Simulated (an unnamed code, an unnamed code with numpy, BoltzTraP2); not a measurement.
# KCuBr2 (invented, CuAu-ordered zincblende type): Seebeck coefficient, 300 K against p-type doping, fitted and tested on a withheld row

System: KCuBr2 (invented, CuAu-ordered zincblende type), 1 K, 1 Cu and 2 Br in the cell, space group P-4m2. Cell as run: a = 4.324, b = 4.324, c = 6.797 Å, angles 90.0, 90.0, 90.0°, 4 atoms. From the study “KCuBr2 (invented, CuAu-ordered zincblende type): band edges, effective masses and transport”.

Method: DFT PBEsol, scalar-relativistic, plane waves, PAW (unnamed code). Settings shared by all rows: cutoff 420 eV. Semilocal functionals usually give gaps that are too small, and light masses that are too light along with them. Spin–orbit coupling is left out, which can shift and split bands of the heavier elements. The structure was built on a prototype and is not known to exist; its stability against other structures was not tested.

Boltzmann transport in rigid bands with a constant relaxation time, without phonon drag. Mean of the diagonal.

The table, with one value held back:

```tsv
p-type doping (cm⁻³)	Seebeck coefficient, 300 K (μV/K)
1.000e17	?
1.000e18	731.2
3.000e18	636.5
1.000e19	532.9
3.000e19	438.7
1.000e20	336.3
3.000e20	245.5
1.000e21	153.8
```

Q: Fit the rows given and predict the Seebeck coefficient, 300 K at p-type doping = 1.000e17 cm⁻³.

**Law.** For a non-degenerate semiconductor the Seebeck coefficient moves by (k/e) ln 10 = 198 μV/K for each decade of carriers, a straight line in log10 n. Only rows with |S| over 200 μV/K (a picked bound, near the onset of degeneracy) and past any maximum of |S| are used. In symbols, S = c0 + c1 log10 n, with Seebeck coefficient, 300 K in μV/K.

**Fit.** Least squares on 6 rows: the means are 19.2385 for log10 n and 486.85 for the value; the sums about the means are Sxx = 4.34129 and Sxy = -852.608. So c1 = Sxy/Sxx = -196.395 and c0 = 486.85 − c1 × 19.2385 = 4265.2.

```tsv
p-type doping (cm⁻³)	log10 n	computed	fit	computed − fit
1.000e18	18	731.2	730.09	1.11
3.000e18	18.477	636.5	636.41	0.09
1.000e19	19	532.9	533.69	-0.79
3.000e19	19.477	438.7	440.01	-1.31
1.000e20	20	336.3	337.30	-1.00
3.000e20	20.477	245.5	243.62	1.88
```

The slope is -196 μV/K a decade, 99 % of the non-degenerate 198.

**Prediction.** At p-type doping = 1.000e17 cm⁻³, log10 n = 17, so the law predicts 926.48 μV/K. The computed value is 929.6 μV/K, 3.12 above the prediction (0.3 % of it). The row lies beyond the fitted rows, so this is an extrapolation. The miss is 2.7 times the rms residual of the fit, 1.16.

Wall times in the study that this comes from, which may hold more runs than are used here (unnamed code, PBEsol, KCuBr2, 4 atoms, cutoff 420 eV), all on 2 threads of Arm Neoverse V2, shared host:

| run | k-mesh | dense mesh | runs | wall time |
| --- | --- | --- | --- | --- |
| SCF | 4×4×4 | – | 1 | 2.9 s |
| cell relaxation | 4×4×4 | – | 1 | 18 s |
| cell relaxation | 6×6×4 | – | 2 | 10 to 31 s each |
| SCF, dense-mesh levels and bands, from a saved state | 6×6×4 | 14×14×10 | 1 | 36 s |
| SCF and states at listed k-points, from a saved state | 6×6×4 | – | 3 | 6.8 to 25 s each |

[Launcher and loader lines and one remark on files are left out of these logs.]

[Logs are printed without paths, hosts, clocks, repeated set-up lines and the standing remarks that a program may print on its own settings, such as how far it seeks lower states.]

[Hosts, paths, dates, database ids (printed as entryN), source tags and the programs' standing remarks are cut or masked in the printed files.]
